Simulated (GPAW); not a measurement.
# Screening of a field by a 7-layer slab of Ti(0001)

Wanted: the out-of-plane polarisability of a 7-layer slab of Ti(0001).

Main program and level: GPAW 26.7.0; GPAW, PAW setups; slab in vacuum, relaxation, in the first sound run; inputs show where later runs differ.

## (1) The starting structure

The cell holds 7 atoms: 7 Ti. Its edges and angles: a = 2.950 Å, b = 2.950 Å, c = 30.054 Å, α = 90.0°, β = 90.0°, γ = 60.0°. Vacuum lies along c.

## (2) Relaxing the atoms

Forces are removed first; all later runs use this geometry. The lowest 3 atoms are held at bulk positions and keep their forces.

run.py reads:

```python
import json
import numpy as np
from ase import Atoms
from ase.constraints import FixAtoms
from ase.optimize import BFGS
from gpaw import GPAW, PW

slab = Atoms(
    ['Ti', 'Ti', 'Ti', 'Ti', 'Ti', 'Ti', 'Ti'],
    positions=[
        [0.00000, 0.00000, 8.00000],
        [2.95000, 1.70318, 10.34230],
        [0.00000, 0.00000, 12.68460],
        [2.95000, 1.70318, 15.02690],
        [0.00000, 0.00000, 17.36920],
        [2.95000, 1.70318, 19.71150],
        [0.00000, 0.00000, 22.05380]],
    cell=[[2.95, 0.0, 0.0], [1.475, 2.55477, 0.0], [0.0, 0.0, 30.0538]],
    pbc=[True, True, False])

slab.calc = GPAW(mode=PW(400), xc='PBE', kpts={'size': (12, 12, 1), 'gamma': True},
                 occupations={'name': 'fermi-dirac', 'width': 0.1}, nbands='160%',
                 convergence={'density': 1e-05}, maxiter=200,
                 poissonsolver={'dipolelayer': 'xy'},
                 symmetry={'tolerance': 1e-3, 'extra_ids': [1, 1, 1, 0, 0, 0, 0]}, txt='slab.txt')
result = {}
slab.set_constraint(FixAtoms([0, 1, 2]))
path = []
opt = BFGS(slab, maxstep=0.2)
opt.attach(lambda: path.append((slab.get_potential_energy(), slab.positions.tolist(), slab.get_forces().tolist())))
result['relaxed'] = bool(opt.run(fmax=0.03, steps=40))
result['path'] = path
energy = slab.get_potential_energy()
fermi = slab.calc.get_fermi_level()
v = slab.calc.get_electrostatic_potential().mean((0, 1)) - fermi
n = slab.calc.get_pseudo_density().mean((0, 1))
L = slab.cell[2, 2]
z = np.arange(len(v)) * L / len(v)
low, high = slab.positions[:, 2].min(), slab.positions[:, 2].max()
below, above = np.interp([low - 5.8, high + 5.8], z, v)
slopes = [np.interp(x, z, np.gradient(v, z)) for x in (low - 5.8, high + 5.8)]
eps = np.array([[slab.calc.get_eigenvalues(k, s) for k in range(len(slab.calc.get_ibz_k_points()))]
                for s in range(slab.calc.get_number_of_spins())]) - fermi
top, bottom = eps[eps < 0].max(), eps[eps > 0].min()
dipole = slab.get_dipole_moment()[2]
print(f'energy {energy:.4f} eV, Fermi level {fermi:.4f} eV, dipole {dipole:.5f} e A')
print(f'potential 5.8 A off the faces, from the Fermi level: lower {below:.4f} eV, upper {above:.4f} eV')
print(f'slope of the potential there: lower {slopes[0]:.5f}, upper {slopes[1]:.5f} eV/A')
print(f'nearest levels on the mesh: {top:.4f} and {bottom:.4f} eV')
print('magnetic moment', round(slab.get_magnetic_moment(), 3))
result.update(energy=energy, fermi=fermi, dipole=dipole, below=below, above=above, slopes=slopes, edges=[top, bottom],
              z=z.tolist(), v=v.tolist(), n=n.tolist(), positions=slab.positions.tolist(),
              forces=slab.get_forces(apply_constraint=False).tolist(), moments=slab.get_magnetic_moments().tolist())
json.dump(result, open('result.json', 'w'))
```

Command:

```console
> OMP_NUM_THREADS=1 OPENBLAS_NUM_THREADS=1 python run.py
```

What it wrote:

```text
Step          Energy          fmax
BFGS:    0      -44.511131        0.543878
BFGS:    1      -44.519300        0.510985
BFGS:    2      -44.543524        0.546629
BFGS:    3      -44.559480        0.167699
BFGS:    4      -44.561052        0.081831
BFGS:    5      -44.561270        0.068338
BFGS:    6      -44.561604        0.087563
BFGS:    7      -44.562407        0.103608
BFGS:    8      -44.563088        0.079882
BFGS:    9      -44.563475        0.041819
BFGS:   10      -44.563556        0.040510
BFGS:   11      -44.563688        0.037186
BFGS:   12      -44.563829        0.044521
BFGS:   13      -44.564756        0.078484
BFGS:   14      -44.565418        0.074729
BFGS:   15      -44.566090        0.032910
BFGS:   16      -44.566201        0.015827
energy -44.3836 eV, Fermi level 2.6626 eV, dipole 0.00153 e A
potential 5.8 A off the faces, from the Fermi level: lower 4.4182 eV, upper 4.3788 eV
slope of the potential there: lower -0.00037, upper 0.00011 eV/A
nearest levels on the mesh: -0.0028 and 0.0113 eV
magnetic moment 0.0
```

Run time: 22 min. Hardware: 1 thread of AMD EPYC 9R45, shared host; peak memory 0.29 GiB.

Step by step:

| step | energy less that of the first step (eV) | largest force (eV/Å) |
| --- | --- | --- |
| 1 | 0.0000 | 0.5439 |
| 2 | -0.0092 | 0.5110 |
| 3 | -0.0473 | 0.5466 |
| 4 | -0.0572 | 0.1677 |
| 5 | -0.0602 | 0.0818 |
| 6 | -0.0607 | 0.0683 |
| 7 | -0.0613 | 0.0876 |
| 8 | -0.0626 | 0.1036 |
| 9 | -0.0633 | 0.0799 |
| 10 | -0.0634 | 0.0418 |
| 11 | -0.0633 | 0.0405 |
| 12 | -0.0631 | 0.0372 |
| 13 | -0.0632 | 0.0445 |
| 14 | -0.0640 | 0.0785 |
| 15 | -0.0650 | 0.0747 |
| 16 | -0.0666 | 0.0329 |
| 17 | -0.0670 | 0.0158 |

The atoms that moved most (Å):

| atom | dx | dy | dz | length |
| --- | --- | --- | --- | --- |
| Ti7 | 0.000 | 0.000 | -0.182 | 0.182 |
| Ti5 | 0.000 | 0.000 | -0.058 | 0.058 |
| Ti4 | 0.000 | 0.000 | -0.017 | 0.017 |
| Ti6 | 0.000 | 0.000 | -0.012 | 0.012 |

Final coordinates:

```cif
data_structure
_symmetry_space_group_name_H-M 'P 1'
_symmetry_Int_Tables_number 1
_cell_length_a 2.9500
_cell_length_b 2.9500
_cell_length_c 30.0538
_cell_angle_alpha 90.000
_cell_angle_beta 90.000
_cell_angle_gamma 60.000
_cell_volume 226.50
loop_
_atom_site_label
_atom_site_type_symbol
_atom_site_fract_x
_atom_site_fract_y
_atom_site_fract_z
_atom_site_occupancy
Ti1 Ti 0.00000 0.00000 0.26619 1
Ti2 Ti 0.66667 0.66667 0.34413 1
Ti3 Ti 0.00000 0.00000 0.42206 1
Ti4 Ti 0.66667 0.66667 0.49944 1
Ti5 Ti 0.00000 0.00000 0.57599 1
Ti6 Ti 0.66667 0.66667 0.65549 1
Ti7 Ti 0.00000 0.00000 0.72775 1
```

Numbers from this step:

```yaml
dipole_along_the_normal: 0.001531 e·Å
levels_nearest_the_fermi_level_on_the_mesh: -0.002773, 0.01129 eV from the Fermi level
upper_work_function: 4.379 eV
lower_work_function: 4.418 eV
```

The electrostatic potential energy of an electron (without an applied field's), less the Fermi level, planar mean oscillates, so the rows of the table below give means over windows of 2.36 Å about each position, cut where the curve ends. Its maxima inside the range that stand out by 2 % of the span (Å: eV): 9.1: -0.220, 11.5: -0.399, 13.8: -0.517, 16.2: -0.698, 18.5: -0.190, 20.8: -1.35. Its minima: 7.9: -19.5, 10.3: -19.4, 12.7: -19.4, 15.0: -19.5, 17.3: -19.4, 19.7: -19.3, 21.9: -19.6.

Table of electrostatic potential energy of an electron (without an applied field's), less the Fermi level, planar mean by z; means over each step:

| z (Å) | electrostatic potential energy of an electron (without an applied field's), less the Fermi level, planar mean (eV) |
| --- | --- |
| 1.18 | 4.42 |
| 3.54 | 4.41 |
| 5.90 | 3.17 |
| 8.26 | -8.38 |
| 10.62 | -8.27 |
| 12.98 | -8.32 |
| 15.34 | -8.40 |
| 17.70 | -8.21 |
| 20.06 | -8.69 |
| 22.42 | -7.39 |
| 24.78 | 4.15 |
| 27.14 | 4.38 |
| 29.50 | 4.38 |

The pseudo valence density, planar mean oscillates, so the rows of the table below give means over windows of 2.36 Å about each position, cut where the curve ends. Its maxima inside the range that stand out by 2 % of the span (Å: e/Å³): 7.9: 1.60, 10.3: 1.61, 12.7: 1.62, 15.0: 1.62, 17.4: 1.58, 19.7: 1.61, 21.9: 1.62. Its minima: 9.2: 0.192, 11.6: 0.191, 14.0: 0.195, 16.1: 0.197, 18.5: 0.180, 20.8: 0.226.

The pseudo valence density, planar mean by z; means over each step:

| z (Å) | pseudo valence density, planar mean (e/Å³) |
| --- | --- |
| 1.18 | 0 |
| 3.54 | 2.0e-4 |
| 5.90 | 0.0286 |
| 8.26 | 0.669 |
| 10.62 | 0.676 |
| 12.98 | 0.678 |
| 15.34 | 0.681 |
| 17.70 | 0.673 |
| 20.06 | 0.699 |
| 22.42 | 0.611 |
| 24.78 | 0.00590 |
| 27.14 | 3.3e-5 |

The relaxation lowered the energy of the cell by 0.0670 eV (energies extrapolated to zero smearing; the optimiser's log prints free energies). The largest force left on a free atom is 0.016 eV/Å.

## (3) Plane waves, PBE

The work function is the vacuum plateau of the electrostatic potential less the Fermi level; a dipole layer lets the two faces have plateaus of their own.

This step: GPAW, PAW setups; slab in vacuum (GPAW 26.7.0).

Edit run.py of step 2 so:

```diff
@@ -3,4 +3,2 @@
 from ase import Atoms
-from ase.constraints import FixAtoms
-from ase.optimize import BFGS
 from gpaw import GPAW, PW
@@ -13,6 +11,6 @@
         [0.00000, 0.00000, 12.68460],
-        [2.95000, 1.70318, 15.02690],
-        [0.00000, 0.00000, 17.36920],
-        [2.95000, 1.70318, 19.71150],
-        [0.00000, 0.00000, 22.05380]],
+        [2.95000, 1.70318, 15.01005],
+        [0.00000, -0.00000, 17.31081],
+        [2.95000, 1.70318, 19.69992],
+        [0.00000, 0.00000, 21.87172]],
     cell=[[2.95, 0.0, 0.0], [1.475, 2.55477, 0.0], [0.0, 0.0, 30.0538]],
@@ -24,10 +22,4 @@
                  poissonsolver={'dipolelayer': 'xy'},
-                 symmetry={'tolerance': 1e-3, 'extra_ids': [1, 1, 1, 0, 0, 0, 0]}, txt='slab.txt')
+                 symmetry={'tolerance': 1e-3}, txt='slab.txt')
 result = {}
-slab.set_constraint(FixAtoms([0, 1, 2]))
-path = []
-opt = BFGS(slab, maxstep=0.2)
-opt.attach(lambda: path.append((slab.get_potential_energy(), slab.positions.tolist(), slab.get_forces().tolist())))
-result['relaxed'] = bool(opt.run(fmax=0.03, steps=40))
-result['path'] = path
 energy = slab.get_potential_energy()
```

What it wrote:

```text
energy -44.3836 eV, Fermi level 2.6627 eV, dipole 0.00156 e A
potential 5.8 A off the faces, from the Fermi level: lower 4.4181 eV, upper 4.3784 eV
slope of the potential there: lower -0.00037, upper 0.00012 eV/A
nearest levels on the mesh: -0.0028 and 0.0111 eV
magnetic moment 0.0
```

Wall time 1.7 min (1 thread); peak memory 0.29 GiB.

This step gave:

| Item | Value |
| --- | --- |
| dipole along the normal | 0.001565 e·Å |
| levels nearest the Fermi level on the mesh | -0.002773, 0.01115 eV from the Fermi level |
| upper work function | 4.378 eV |

The electrostatic potential energy of an electron (without an applied field's), less the Fermi level, planar mean oscillates, so the rows of the table below give means over windows of 2.36 Å about each position, cut where the curve ends. Its maxima inside the range that stand out by 2 % of the span (Å: eV): 9.1: -0.220, 11.5: -0.399, 13.8: -0.517, 16.2: -0.698, 18.5: -0.190, 20.8: -1.35. Its minima: 7.9: -19.5, 10.3: -19.4, 12.7: -19.4, 15.0: -19.5, 17.3: -19.4, 19.7: -19.3, 21.9: -19.6.

Electrostatic potential energy of an electron (without an applied field's), less the Fermi level, planar mean against z; means over each step:

z (Å), electrostatic potential energy of an electron (without an applied field's), less the Fermi level, planar mean (eV) and a bar from the least value:
```
     1.18        4.4 ##############################
     3.54        4.4 ##############################
     5.90        3.2 ###########################
     8.26       -8.4 #
    10.62       -8.3 #
    12.98       -8.3 #
    15.34       -8.4 #
    17.70       -8.2 #
    20.06       -8.7 
    22.42       -7.4 ###
    24.78        4.2 #############################
    27.14        4.4 ##############################
    29.50        4.4 ##############################
```

The pseudo valence density, planar mean oscillates, so the rows of the table below give means over windows of 2.36 Å about each position, cut where the curve ends. Its maxima inside the range that stand out by 2 % of the span (Å: e/Å³): 7.9: 1.60, 10.3: 1.61, 12.7: 1.62, 15.0: 1.62, 17.4: 1.58, 19.7: 1.60, 21.9: 1.62. Its minima: 9.2: 0.192, 11.6: 0.191, 14.0: 0.195, 16.1: 0.197, 18.5: 0.180, 20.8: 0.226.

Pseudo valence density, planar mean against z; means over each step:

z (Å), pseudo valence density, planar mean (e/Å³) and a bar:
```
     1.18       0.00 
     3.54       0.00 
     5.90       0.03 #
     8.26       0.67 #############################
    10.62       0.68 #############################
    12.98       0.68 #############################
    15.34       0.68 #############################
    17.70       0.67 #############################
    20.06       0.70 ##############################
    22.42       0.61 ##########################
    24.78       0.01 
    27.14       0.00
```

Force by atom:

| atom | x (eV/Å) | y (eV/Å) | z (eV/Å) | size |
| --- | --- | --- | --- | --- |
| Ti1 | 0.000 | 0.000 | 0.541 | 0.541 |
| Ti2 | 0.000 | 0.000 | -0.555 | 0.555 |
| Ti3 | 0.000 | 0.000 | 0.012 | 0.012 |
| Ti4 | 0.000 | 0.000 | -0.010 | 0.010 |
| Ti5 | 0.000 | 0.000 | 0.015 | 0.015 |
| Ti6 | 0.000 | 0.000 | 0.004 | 0.004 |
| Ti7 | 0.000 | 0.000 | -0.010 | 0.010 |

The potential is flat to 3.7e-4 eV/Å where it is read, so the vacuum is wide enough.

## (4) Field on

A uniform field along the normal polarises the slab; the atoms stay fixed, so this is the electronic response alone.

Edit run.py of step 3 so:

```diff
@@ -4,2 +4,3 @@
 from gpaw import GPAW, PW
+from gpaw.external import ConstantElectricField
 
@@ -22,2 +23,3 @@
                  poissonsolver={'dipolelayer': 'xy'},
+                 external=ConstantElectricField(-0.2, [0, 0, 1]),
                  symmetry={'tolerance': 1e-3}, txt='slab.txt')
```

What it wrote:

```text
energy -44.3986 eV, Fermi level 2.6692 eV, dipole -0.15200 e A
potential 5.8 A off the faces, from the Fermi level: lower 2.5574 eV, upper 6.2073 eV
slope of the potential there: lower -0.00025, upper 0.00032 eV/A
nearest levels on the mesh: -0.0032 and 0.0094 eV
magnetic moment 0.0
```

It took 7.6 min on 1 thread; peak memory 0.65 GiB.

This step gave:

| Item | Value |
| --- | --- |
| dipole along the normal | -0.1520 e·Å |
| levels nearest the Fermi level on the mesh | -0.003231, 0.009430 eV from the Fermi level |
| potential below the slab, the applied field's own ramp left out | 2.557 eV from the Fermi level |
| potential above the slab, the applied field's own ramp left out | 6.207 eV from the Fermi level |

The electrostatic potential energy of an electron (without an applied field's), less the Fermi level, planar mean oscillates, so the rows of the table below give means over windows of 2.36 Å about each position, cut where the curve ends. Its maxima inside the range that stand out by 2 % of the span (Å: eV): 9.2: -1.40, 11.5: -1.11, 13.8: -0.753, 16.2: -0.462, 18.5: 0.496, 20.8: -0.187, 28.4: 6.21. Its minima: 7.9: -20.9, 10.3: -20.3, 12.7: -19.9, 15.0: -19.5, 17.3: -18.9, 19.7: -18.3, 21.9: -18.2.

Table of electrostatic potential energy of an electron (without an applied field's), less the Fermi level, planar mean by z; means over each step:

| z (Å) | electrostatic potential energy of an electron (without an applied field's), less the Fermi level, planar mean (eV) |
| --- | --- |
| 1.18 | 2.70 |
| 3.54 | 2.55 |
| 5.90 | 1.39 |
| 8.26 | -9.74 |
| 10.62 | -9.15 |
| 12.98 | -8.73 |
| 15.34 | -8.34 |
| 17.70 | -7.67 |
| 20.06 | -7.68 |
| 22.42 | -5.90 |
| 24.78 | 5.95 |
| 27.14 | 6.21 |
| 29.50 | 6.10 |

Force by atom:

| atom | x (eV/Å) | y (eV/Å) | z (eV/Å) | size |
| --- | --- | --- | --- | --- |
| Ti1 | 0.000 | 0.000 | 0.540 | 0.540 |
| Ti2 | 0.000 | 0.000 | -0.554 | 0.554 |
| Ti3 | 0.000 | 0.000 | 0.013 | 0.013 |
| Ti4 | 0.000 | 0.000 | -0.009 | 0.009 |
| Ti5 | 0.000 | 0.000 | 0.016 | 0.016 |
| Ti6 | 0.000 | 0.000 | -0.002 | 0.002 |
| Ti7 | 0.000 | 0.000 | -0.007 | 0.007 |

The dipole is now -0.152 e Å, against 0.0016 in the run without a field.

## (5) Field on

Edit run.py of step 4 so:

```diff
@@ -23,3 +23,3 @@
                  poissonsolver={'dipolelayer': 'xy'},
-                 external=ConstantElectricField(-0.2, [0, 0, 1]),
+                 external=ConstantElectricField(-0.1, [0, 0, 1]),
                  symmetry={'tolerance': 1e-3}, txt='slab.txt')
```

What it wrote:

```text
energy -44.3872 eV, Fermi level 2.6666 eV, dipole -0.07516 e A
potential 5.8 A off the faces, from the Fermi level: lower 3.4860 eV, upper 5.2911 eV
slope of the potential there: lower -0.00030, upper 0.00020 eV/A
nearest levels on the mesh: -0.0030 and 0.0104 eV
magnetic moment 0.0
```

The job ended after 7.1 min (1 thread; peak memory 0.65 GiB).

Numbers from this step:

```
dipole along the normal                                         : -0.07516 e·Å
levels nearest the Fermi level on the mesh                      : -0.002977, 0.01037 eV from the Fermi level
potential below the slab, the applied field's own ramp left out : 3.486 eV from the Fermi level
potential above the slab, the applied field's own ramp left out : 5.291 eV from the Fermi level
```

The electrostatic potential energy of an electron (without an applied field's), less the Fermi level, planar mean oscillates, so the rows of the table below give means over windows of 2.36 Å about each position, cut where the curve ends. Its maxima inside the range that stand out by 2 % of the span (Å: eV): 9.1: -0.811, 11.5: -0.753, 13.8: -0.635, 16.2: -0.580, 18.5: 0.153, 20.8: -0.767, 28.4: 5.29. Its minima: 7.9: -20.2, 10.3: -19.9, 12.7: -19.7, 15.0: -19.5, 17.3: -19.2, 19.7: -18.8, 21.9: -18.9.

Electrostatic potential energy of an electron (without an applied field's), less the Fermi level, planar mean against z; means over each step:

| z (Å) | electrostatic potential energy of an electron (without an applied field's), less the Fermi level, planar mean (eV) |
| --- | --- |
| 1.18 | 3.56 |
| 3.54 | 3.48 |
| 5.90 | 2.28 |
| 8.26 | -9.06 |
| 10.62 | -8.71 |
| 12.98 | -8.53 |
| 15.34 | -8.37 |
| 17.70 | -7.94 |
| 20.06 | -8.19 |
| 22.42 | -6.64 |
| 24.78 | 5.05 |
| 27.14 | 5.29 |
| 29.50 | 5.24 |

Force by atom:

| atom | x (eV/Å) | y (eV/Å) | z (eV/Å) | size |
| --- | --- | --- | --- | --- |
| Ti1 | 0.000 | 0.000 | 0.540 | 0.540 |
| Ti2 | 0.000 | 0.000 | -0.555 | 0.555 |
| Ti3 | 0.000 | 0.000 | 0.012 | 0.012 |
| Ti4 | 0.000 | 0.000 | -0.009 | 0.009 |
| Ti5 | 0.000 | 0.000 | 0.016 | 0.016 |
| Ti6 | 0.000 | 0.000 | 0.002 | 0.002 |
| Ti7 | 0.000 | 0.000 | -0.008 | 0.008 |

The dipole is now -0.0752 e Å, against 0.0016 in the run without a field.

## (6) Field on

Edit run.py of step 5 so:

```diff
@@ -23,3 +23,3 @@
                  poissonsolver={'dipolelayer': 'xy'},
-                 external=ConstantElectricField(-0.1, [0, 0, 1]),
+                 external=ConstantElectricField(-0.05, [0, 0, 1]),
                  symmetry={'tolerance': 1e-3}, txt='slab.txt')
```

What it wrote:

```text
energy -44.3845 eV, Fermi level 2.6648 eV, dipole -0.03675 e A
potential 5.8 A off the faces, from the Fermi level: lower 3.9514 eV, upper 4.8344 eV
slope of the potential there: lower -0.00033, upper 0.00015 eV/A
nearest levels on the mesh: -0.0029 and 0.0108 eV
magnetic moment 0.0
```

Run time: 6.3 min. Hardware: 1 thread; peak memory 0.66 GiB.

The electrostatic potential energy of an electron (without an applied field's), less the Fermi level, planar mean oscillates, so the rows of the table below give means over windows of 2.36 Å about each position, cut where the curve ends. Its maxima inside the range that stand out by 2 % of the span (Å: eV): 9.1: -0.515, 11.5: -0.576, 13.8: -0.576, 16.2: -0.639, 18.5: -0.0183, 20.8: -1.06. Its minima: 7.9: -19.8, 10.3: -19.6, 12.7: -19.5, 15.0: -19.5, 17.3: -19.3, 19.7: -19.0, 21.9: -19.3.

The electrostatic potential energy of an electron (without an applied field's), less the Fermi level, planar mean by z; means over each step:

| z (Å) | electrostatic potential energy of an electron (without an applied field's), less the Fermi level, planar mean (eV) |
| --- | --- |
| 1.18 | 3.99 |
| 3.54 | 3.94 |
| 5.90 | 2.72 |
| 8.26 | -8.72 |
| 10.62 | -8.49 |
| 12.98 | -8.42 |
| 15.34 | -8.39 |
| 17.70 | -8.07 |
| 20.06 | -8.44 |
| 22.42 | -7.01 |
| 24.78 | 4.60 |
| 27.14 | 4.83 |
| 29.50 | 4.81 |

## (7) Field on

Edit run.py of step 6 so:

```diff
@@ -23,3 +23,3 @@
                  poissonsolver={'dipolelayer': 'xy'},
-                 external=ConstantElectricField(-0.05, [0, 0, 1]),
+                 external=ConstantElectricField(0.05, [0, 0, 1]),
                  symmetry={'tolerance': 1e-3}, txt='slab.txt')
```

What it wrote:

```text
energy -44.3847 eV, Fermi level 2.6603 eV, dipole 0.04008 e A
potential 5.8 A off the faces, from the Fermi level: lower 4.8853 eV, upper 3.9236 eV
slope of the potential there: lower -0.00041, upper 0.00008 eV/A
nearest levels on the mesh: -0.0027 and 0.0116 eV
magnetic moment 0.0
```

It took 6.2 min on 1 thread; peak memory 0.65 GiB.

[end of part 1 of 2]

[Logs are printed without paths, hosts, clocks, repeated set-up lines and the standing remarks that a program may print on its own settings, such as how far it seeks lower states.]

[Hosts, paths, dates, database ids (printed as entryN), source tags and the programs' standing remarks are cut or masked in the printed files.]
